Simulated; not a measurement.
# Random alloy of the zinc-blende GaAs-AlAs line, x = 0.375 (64 atoms): relaxation and levels of theory

Which bonds does the relaxation leave, and how do the Kohn-Sham gap, forces and pressure change with k-mesh and functional?

Calculated with an electronic-structure code: Kohn-Sham DFT, PBE, PAW (set soft_2), plane waves; cutoff 420 eV, Γ point, fermi-dirac smearing of 0.025 eV.

**The cell**

The cell holds 64 atoms: 20 Ga, 32 As and 12 Al. Cell: a = 11.485 Å, b = 11.485 Å, c = 11.485 Å, α = 90.0°, β = 90.0°, γ = 90.0°. It derives from GaAs (zinc-blende GaAs-AlAs) and AlAs, repeated 2×2×2. Zinc-blende GaAs-AlAs: 64 atoms, 12 of 32 Ga sites given to Al at random, cell and internal coordinates interpolated linearly between the end members (Vegard's rule); not relaxed, displaced by a Gaussian of 0.02 Å. Lattice constants are starting values near those of PBE.

Cell and atoms were relaxed with PBE. The walk converged after 3 steps by the program's count, with a largest force component of 0.00549 eV/Å; it began at an r.m.s. force component of 0.21 eV/Å. The edges went from 11.485, 11.485, 11.485 to 11.484, 11.485, 11.486 Å, and the volume from 23.671 to 23.671 Å³ an atom (-0.0 %).

The input of the reference single point:

```yaml
crystal:
  lattice:
    - [11.48398, -0.00044, 0.00071]
    - [-0.00044, 11.48485, -0.00048]
    - [0.00071, -0.00048, 11.48609]
  atoms:
    - { symbol: Ga, position: [0.00039, 0.00021, 0.00012] }
    - { symbol: As, position: [0.12528, 0.12525, 0.12592] }
    - { symbol: Al, position: [0.99995, 0.2501, 0.25019] }
    - { symbol: As, position: [0.12528, 0.37516, 0.37426] }
    [... 58 atom lines left out ...]
    - { symbol: Ga, position: [0.74994, 0.75026, 0.50019] }
    - { symbol: As, position: [0.87475, 0.87565, 0.62559] }
kpoints:
  mp_grid: { grid: [1, 1, 1] }
hamiltonian:
  xc: pbe
scf:
  occupations: { method: fermi_dirac, width: 0.025 }
output:
  forces: true
  stress: true
  populations: true
  dos:
    method: { smearing: { sigma: 0.08 } }
    de: 0.05
    projected: { site_lists: { Al: [Al], As: [As], Ga: [Ga] } }
  eigenvalues: true
  write_density: true
  write_potential: true
  volumetric_format: npy
```

**Bonds after relaxation**

Bonds by pair of elements; cutoffs follow the first minimum of g(r), held within bounds set by covalent radii, and pairs that aren't listed don't count as bonded:

```csv
pair A-B,cutoff (Å),bonds,mean length (Å),spread (Å),shortest (Å),B about A,A about B
As-Ga,2.88,80,2.49,0.002,2.49,2.5,4
As-Al,2.88,48,2.48,0.002,2.48,1.5,4
```

How many atoms have how many bonded neighbours:

```csv
element,mean,4
Al,4,12
As,4,32
Ga,4,20
```

**Levels of theory**

Single points at the relaxed geometry:

```
functional  k-mesh  Kohn-Sham gap (eV)  pressure (GPa)  r.m.s. force component (eV/Å)  SCF cycles     time
       PBE   1×1×1               0.716            0.02                          0.002           8     52 s
       PBE   2×2×2               0.729           -0.13                          0.006           8  7.9 min
     HSE06   1×1×1               1.627           -1.94                          0.016          23   15 min
    r2SCAN   1×1×1               1.228           -2.36                          0.022           9  1.9 min
    PBEsol   1×1×1               0.640           -2.46                          0.030           8     43 s
```

The gap is that between the highest filled and lowest empty Kohn-Sham level on the run's k-points. Cutoffs: 420 eV for PBE, HSE06 and PBEsol; 500 eV for r2SCAN. Times come from shared hosts and are rough.

**Findings**

The Kohn-Sham gap is 0.72 eV with PBE on the 1×1×1 mesh and 0.73 eV on 2×2×2. On the 1×1×1 mesh HSE06 changes the gap by +0.91 eV against PBE. Carrying that shift over to the 2×2×2 mesh gives 0.73 + 0.91 = 1.64 eV, an estimate that takes the shift to be alike at all k-points. On the reference's mesh the gap changes with r2SCAN by +0.51 eV and PBEsol by -0.08 eV. Against the reference the pressure changes with HSE06 by -2.0 GPa, r2SCAN by -2.4 GPa and PBEsol by -2.5 GPa; a negative change means a smaller volume than PBE would take. The denser mesh moves the energy by -80.2 meV/atom and the pressure by -0.16 GPa, so the reference mesh, on which the relaxation ran, isn't converged.

Limits: All single points share the geometry relaxed with PBE. One random arrangement of the atoms on their sites. In some runs the program notes that it cut back its work space to fit the memory limit, the exchange threshold is loose for the stress and the SCF threshold is loose for the stress. Spin–orbit coupling is left out; it splits the top valence bands of compounds with Ge, As, Se, Sb or Te and narrows their gaps.

Wall times in the study that this comes from, which may hold more runs than are used here (Al3Ga5As8, 64 atoms), all on 4 threads of Intel Xeon at 2.50GHz (Skylake/Cascade Lake), shared host:

| run | level | k-mesh | cutoff | wall time |
| --- | --- | --- | --- | --- |
| SCF | PBE | 1×1×1 | 420 eV | 36 s |
| cell relaxation | PBE | 1×1×1 | 420 eV | 2 min |
| SCF and DOS | PBE | 1×1×1 | 420 eV | 52 s |
| SCF and DOS | PBE | 2×2×2 | 420 eV | 7.9 min |
| SCF and DOS | HSE06 | 1×1×1 | 420 eV | 15 min |
| SCF and DOS | r2SCAN | 1×1×1 | 500 eV | 1.9 min |
| SCF and DOS | PBEsol | 1×1×1 | 420 eV | 43 s |

[Logs are printed without paths, hosts, clocks, repeated set-up lines and the standing remarks that a program may print on its own settings, such as how far it seeks lower states.]

[Hosts, paths, dates, database ids (printed as entryN), source tags and the programs' standing remarks are cut or masked in the printed files.]
